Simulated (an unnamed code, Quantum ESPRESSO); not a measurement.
# Tuning the work function of W(100), part 5 of 7

Which overlayers raise and which lower the work function of W(100), and does electronegativity predict it?

Quantum ESPRESSO 7.5; plane-wave DFT, PBE, GBRV ultrasoft pseudopotentials; geometry by the unnamed code with PAW datasets.

So far. Step 8 (Self-consistent run, Ag overlayer): The covered face stands at 4.32 eV against 4.14 eV when clean. Step 8 (Self-consistent run, Ag overlayer): Inside the slab this potential holds the local part of the pseudopotentials, which can be repulsive at the nuclei; only its value in the vacuum has a meaning of its own.

**9. Projections on atomic orbitals, Ag overlayer**

File Ag.pdos.in:

```
&projwfc
  prefix = 'Ag.esm'
  outdir = './out'
  filpdos = 'Ag.pdos'
  Emin = -12.276
  Emax = -0.276
  DeltaE = 0.1
  ngauss = 0
  degauss = 0.01
/
```

Started as:

```sh
OMP_NUM_THREADS=1 mpirun -n 4 projwfc.x -in Ag.pdos.in > Ag.pdos.out
```

Numbers of over 12 decimals in the logs are rounded to 6 here.

The log of the run:

```text
[banner, memory and clock lines left out]
Program PROJWFC v.7.5 starts

          URL

     ./out/Ag.esm.save/

     IMPORTANT: XC functional enforced from input :
     Exchange-correlation= PBE
                           (   1   4   3   4   0   0   0)
     Any further DFT definition will be discarded
     Please, verify this is what you really want

     negative rho (up, down):  3.314E-01 0.000E+00

     Gaussian broadening (read from input): ngauss,degauss=   0    0.010000

     Calling projwave ....
     one sub-group per band group will be used

     linear algebra parallelized on   4 procs

  Problem Sizes
  natomwfc =           78
  nx       =           39
  nbnd     =           54
  nkstot   =           15
  npwx     =         1880
  nkb      =          148

     Atomic states used for projection
     (read from pseudopotential files):

     state #   1: atom   1 (W  ), wfc  1 (l=0 m= 1)
     state #   2: atom   1 (W  ), wfc  2 (l=1 m= 1)
     state #   3: atom   1 (W  ), wfc  2 (l=1 m= 2)
     state #   4: atom   1 (W  ), wfc  2 (l=1 m= 3)
     state #   5: atom   1 (W  ), wfc  3 (l=2 m= 1)
     state #   6: atom   1 (W  ), wfc  3 (l=2 m= 2)
     state #   7: atom   1 (W  ), wfc  3 (l=2 m= 3)
     state #   8: atom   1 (W  ), wfc  3 (l=2 m= 4)
     state #   9: atom   1 (W  ), wfc  3 (l=2 m= 5)
     state #  10: atom   1 (W  ), wfc  4 (l=0 m= 1)
     state #  11: atom   1 (W  ), wfc  5 (l=1 m= 1)
     state #  12: atom   1 (W  ), wfc  5 (l=1 m= 2)
     state #  13: atom   1 (W  ), wfc  5 (l=1 m= 3)
     state #  14: atom   2 (W  ), wfc  1 (l=0 m= 1)
     state #  15: atom   2 (W  ), wfc  2 (l=1 m= 1)
     state #  16: atom   2 (W  ), wfc  2 (l=1 m= 2)
     state #  17: atom   2 (W  ), wfc  2 (l=1 m= 3)
     state #  18: atom   2 (W  ), wfc  3 (l=2 m= 1)
     state #  19: atom   2 (W  ), wfc  3 (l=2 m= 2)
     state #  20: atom   2 (W  ), wfc  3 (l=2 m= 3)
     state #  21: atom   2 (W  ), wfc  3 (l=2 m= 4)
     state #  22: atom   2 (W  ), wfc  3 (l=2 m= 5)
     state #  23: atom   2 (W  ), wfc  4 (l=0 m= 1)
     state #  24: atom   2 (W  ), wfc  5 (l=1 m= 1)
     state #  25: atom   2 (W  ), wfc  5 (l=1 m= 2)
     state #  26: atom   2 (W  ), wfc  5 (l=1 m= 3)
     state #  27: atom   3 (W  ), wfc  1 (l=0 m= 1)
     state #  28: atom   3 (W  ), wfc  2 (l=1 m= 1)
     state #  29: atom   3 (W  ), wfc  2 (l=1 m= 2)
     state #  30: atom   3 (W  ), wfc  2 (l=1 m= 3)
     state #  31: atom   3 (W  ), wfc  3 (l=2 m= 1)
     state #  32: atom   3 (W  ), wfc  3 (l=2 m= 2)
     state #  33: atom   3 (W  ), wfc  3 (l=2 m= 3)
     state #  34: atom   3 (W  ), wfc  3 (l=2 m= 4)
     state #  35: atom   3 (W  ), wfc  3 (l=2 m= 5)
     state #  36: atom   3 (W  ), wfc  4 (l=0 m= 1)
     state #  37: atom   3 (W  ), wfc  5 (l=1 m= 1)
     state #  38: atom   3 (W  ), wfc  5 (l=1 m= 2)
     state #  39: atom   3 (W  ), wfc  5 (l=1 m= 3)
     state #  40: atom   4 (W  ), wfc  1 (l=0 m= 1)
     state #  41: atom   4 (W  ), wfc  2 (l=1 m= 1)
     state #  42: atom   4 (W  ), wfc  2 (l=1 m= 2)
     state #  43: atom   4 (W  ), wfc  2 (l=1 m= 3)
     state #  44: atom   4 (W  ), wfc  3 (l=2 m= 1)
     state #  45: atom   4 (W  ), wfc  3 (l=2 m= 2)
     state #  46: atom   4 (W  ), wfc  3 (l=2 m= 3)
     state #  47: atom   4 (W  ), wfc  3 (l=2 m= 4)
     state #  48: atom   4 (W  ), wfc  3 (l=2 m= 5)
     state #  49: atom   4 (W  ), wfc  4 (l=0 m= 1)
     state #  50: atom   4 (W  ), wfc  5 (l=1 m= 1)
     state #  51: atom   4 (W  ), wfc  5 (l=1 m= 2)
     state #  52: atom   4 (W  ), wfc  5 (l=1 m= 3)
     state #  53: atom   5 (W  ), wfc  1 (l=0 m= 1)
     state #  54: atom   5 (W  ), wfc  2 (l=1 m= 1)
     state #  55: atom   5 (W  ), wfc  2 (l=1 m= 2)
     state #  56: atom   5 (W  ), wfc  2 (l=1 m= 3)
     state #  57: atom   5 (W  ), wfc  3 (l=2 m= 1)
     state #  58: atom   5 (W  ), wfc  3 (l=2 m= 2)
     state #  59: atom   5 (W  ), wfc  3 (l=2 m= 3)
     state #  60: atom   5 (W  ), wfc  3 (l=2 m= 4)
     state #  61: atom   5 (W  ), wfc  3 (l=2 m= 5)
     state #  62: atom   5 (W  ), wfc  4 (l=0 m= 1)
     state #  63: atom   5 (W  ), wfc  5 (l=1 m= 1)
     state #  64: atom   5 (W  ), wfc  5 (l=1 m= 2)
     state #  65: atom   5 (W  ), wfc  5 (l=1 m= 3)
     state #  66: atom   6 (Ag ), wfc  1 (l=0 m= 1)
     state #  67: atom   6 (Ag ), wfc  2 (l=1 m= 1)
     state #  68: atom   6 (Ag ), wfc  2 (l=1 m= 2)
     state #  69: atom   6 (Ag ), wfc  2 (l=1 m= 3)
     state #  70: atom   6 (Ag ), wfc  3 (l=2 m= 1)
     state #  71: atom   6 (Ag ), wfc  3 (l=2 m= 2)
     state #  72: atom   6 (Ag ), wfc  3 (l=2 m= 3)
     state #  73: atom   6 (Ag ), wfc  3 (l=2 m= 4)
     state #  74: atom   6 (Ag ), wfc  3 (l=2 m= 5)
     state #  75: atom   6 (Ag ), wfc  4 (l=0 m= 1)
     state #  76: atom   6 (Ag ), wfc  5 (l=1 m= 1)
     state #  77: atom   6 (Ag ), wfc  5 (l=1 m= 2)
     state #  78: atom   6 (Ag ), wfc  5 (l=1 m= 3)

[... projections of each state ...]
Lowdin Charges:

     Atom #   1: total charge =  13.9196, s =  2.4295,
     Atom #   1: total charge =  13.9196, p =  6.8303, pz=  2.2035, px=  2.3134, py=  2.3134,
     Atom #   1: total charge =  13.9196, d =  4.6598, dz2=  0.7680, dxz=  1.0055, dyz=  1.0055, dx2-y2=  0.8906, dxy=  0.9902,
     Atom #   2: total charge =  14.0680, s =  2.3200,
     Atom #   2: total charge =  14.0680, p =  7.0797, pz=  2.3907, px=  2.3445, py=  2.3445,
     Atom #   2: total charge =  14.0680, d =  4.6684, dz2=  0.7476, dxz=  1.0804, dyz=  1.0804, dx2-y2=  0.7156, dxy=  1.0444,
     Atom #   3: total charge =  13.9591, s =  2.3006,
     Atom #   3: total charge =  13.9591, p =  7.0098, pz=  2.3341, px=  2.3379, py=  2.3379,
     Atom #   3: total charge =  13.9591, d =  4.6487, dz2=  0.7785, dxz=  1.0356, dyz=  1.0356, dx2-y2=  0.7938, dxy=  1.0051,
     Atom #   4: total charge =  14.0075, s =  2.3061,
     Atom #   4: total charge =  14.0075, p =  7.0182, pz=  2.3520, px=  2.3331, py=  2.3331,
     Atom #   4: total charge =  14.0075, d =  4.6832, dz2=  0.7113, dxz=  1.0885, dyz=  1.0885, dx2-y2=  0.7190, dxy=  1.0760,
     Atom #   5: total charge =  14.0309, s =  2.3336,
     Atom #   5: total charge =  14.0309, p =  7.0293, pz=  2.3571, px=  2.3361, py=  2.3361,
     Atom #   5: total charge =  14.0309, d =  4.6679, dz2=  0.7963, dxz=  0.9983, dyz=  0.9983, dx2-y2=  0.8554, dxy=  1.0197,
     Atom #   6: total charge =  18.9525, s =  2.4694,
     Atom #   6: total charge =  18.9525, p =  6.7695, pz=  2.1768, px=  2.2964, py=  2.2964,
     Atom #   6: total charge =  18.9525, d =  9.7136, dz2=  1.9787, dxz=  1.9319, dyz=  1.9319, dx2-y2=  1.9441, dxy=  1.9269,
     Spilling Parameter:   0.0007

Note: The following floating-point exceptions are signalling: IEEE_DIVIDE_BY_ZERO IEEE_UNDERFLOW_FLAG
Note: The following floating-point exceptions are signalling: IEEE_DIVIDE_BY_ZERO IEEE_UNDERFLOW_FLAG
Note: The following floating-point exceptions are signalling: IEEE_DIVIDE_BY_ZERO IEEE_UNDERFLOW_FLAG
Note: The following floating-point exceptions are signalling: IEEE_DIVIDE_BY_ZERO IEEE_UNDERFLOW_FLAG
```

This step gave:

| Item | Value |
| --- | --- |
| spilling of the projection | 7.00e-4 |

Projected DOS an atom over height of the atomic layer and energy from the Fermi level. Columns are the atomic layers from the bottom up.

Ten even steps from '0' (0.0 states/eV) to '9' (5.7 states/eV), each cell a mean:
```
211000
311120
201020
300031
410120
210120
111110
212110
212221
222220
122210
011102
121119
111119
011119
011113
011111
000000
000000
000000
000000
000000
```
Columns: height of the atomic layer (Å) from -4.09 to 4.09 (not evenly spaced); rows upwards: energy from the Fermi level (eV) from -8.00 to 1.50.

The atomic orbitals miss 0.1 % of the occupied states; for empty states the projections can miss much more.

**10. Relaxation with the unnamed code, Au overlayer**

Level of this step: plane-wave DFT, PBE, unnamed-code PAW (unnamed code).

System of this step: W(100), 5 layers, one monolayer of Au on hollow sites. The cell holds 6 atoms: 5 W and 1 Au. Cell: a = 3.160 Å, b = 3.160 Å, c = 25.320 Å, α = 90.0°, β = 90.0°, γ = 90.0°. It derives from W. Vacuum lies along c.

File input.yaml:

```yaml
crystal:
  lattice:
    - [3.16, 0.0, 0.0]
    - [0.0, 3.16, 0.0]
    - [0.0, 0.0, 25.32]
  atoms:
    - { symbol: W, position: [0.0, 0.0, 0.3278041074] }
    - { symbol: W, position: [0.5, 0.5, 0.3902053712] }
    - { symbol: W, position: [0.0, 0.0, 0.4526066351] }
    - { symbol: W, position: [0.5, 0.5, 0.5150078989] }
    - { symbol: W, position: [0.0, 0.0, 0.5774091627] }
    - { symbol: Au, position: [0.5, 0.5, 0.6552804018] }
kpoints:
  mp_grid: { grid: [8, 8, 1] }
hamiltonian:
  xc: pbe
scf:
  occupations: { method: fermi_dirac, width: 0.1 }
  convergence: { dr2_threshold: 1.0e-08 }
efield:
  axis: 3
  dipole_correction: true
  ramp_position: 0.97
  ramp_width: 0.04
relax:
  f_tol: 0.01
  constraints: [{ sites: [0, 1, 2] }]
output:
  write_potential: true
  write_density: true
  volumetric_format: npy
```

Started as:

```sh
dft run input.yaml --threads 4 --pin off --max-ram 8192MiB --backend cpu --events-out ev --progress --plain --runs-dir out
```

The log of the run:

```text
[...]
Crystal: 6 atoms, lattice volume = 252.835 Å³
Basis set: ecut = 420 eV, 4957 PW (Γ), exchange–correlation on 48×48×360 points (8 copies of the dense FFT grid, shifted against one another)
Bands: 54, of which v1, the nominal top of the filled ones, is band 45 counted from 1 (44 counted from 0)
Symmetry: 8 space group operations
[...]
F+E_penalty+E_count = -65069.39753589 eV   max|allowed force component| = 6.384e-3 eV/Å
  atoms:
    - { symbol: W, position: [0.0, 0.0, 0.327804] }
    - { symbol: W, position: [0.500000, 0.500000, 0.390205] }
    - { symbol: W, position: [0.0, 0.0, 0.452607] }
    - { symbol: W, position: [0.500000, 0.500000, 0.515372] }
    - { symbol: W, position: [-1.0777970751794025e-18, 0, 0.576717] }
    - { symbol: Au, position: [0.500000, 0.500000, 0.647330] }
[key lines of the parts left out:]
SCF converged after 6 iterations
Free energy (F): -65069.397536 eV
Fermi energy:    5.705373 eV
Dipole field:    D = -0.027120 V/Å  (p = -0.037893 e·Å, saw-weighted, corrected)
Work function:   Φ+ = 4.9314 eV   Φ− = 4.2447 eV
```

Elapsed: 20 s, on 4 threads; peak memory 0.7 GiB.

Step by step:

| step | energy less that of the first step (eV) | largest force component (eV/Å) |
| --- | --- | --- |
| 1 | 0.0000 | 0.7921 |
| 2 | -0.0657 | 0.6042 |
| 3 | -0.0796 | 0.2159 |
| 4 | -0.0840 | 0.0404 |
| 5 | -0.0841 | 0.0064 |

Forces are held to the 8 operations that the run works with; a distortion that breaks them can't arise in this run.

The atoms that moved most (Å):

| atom | dx | dy | dz | length |
| --- | --- | --- | --- | --- |
| Au6 | 0.000 | 0.000 | -0.201 | 0.201 |
| W5 | 0.000 | 0.000 | -0.018 | 0.018 |
| W4 | 0.000 | 0.000 | 0.009 | 0.009 |

The relaxation lowers the energy by 14 meV an atom. Held were the atoms numbered 1, 2 and 3; the forces quoted are those on the free ones.

This step gave:

* free energy: -65069.3975 eV
* energy at zero smearing: -65069.3123 eV
* smearing term TS: 0.1704 eV
* Fermi energy: 5.705 eV
* work function of the upper face: 4.931 eV
* work function of the lower face: 4.245 eV
* dipole along the normal: -0.03789 e·Å

[end of part 5 of 7]

[Logs are printed without paths, hosts, clocks, repeated set-up lines and the standing remarks that a program may print on its own settings, such as how far it seeks lower states.]

[Hosts, paths, dates, database ids (printed as entryN), source tags and the programs' standing remarks are cut or masked in the printed files.]

[Maps of the electrostatic potential energy from the unnamed code leave out the sawtooth potential of an applied field or a dipole correction, so their vacuum need not be flat; planar profiles and work functions include it.]
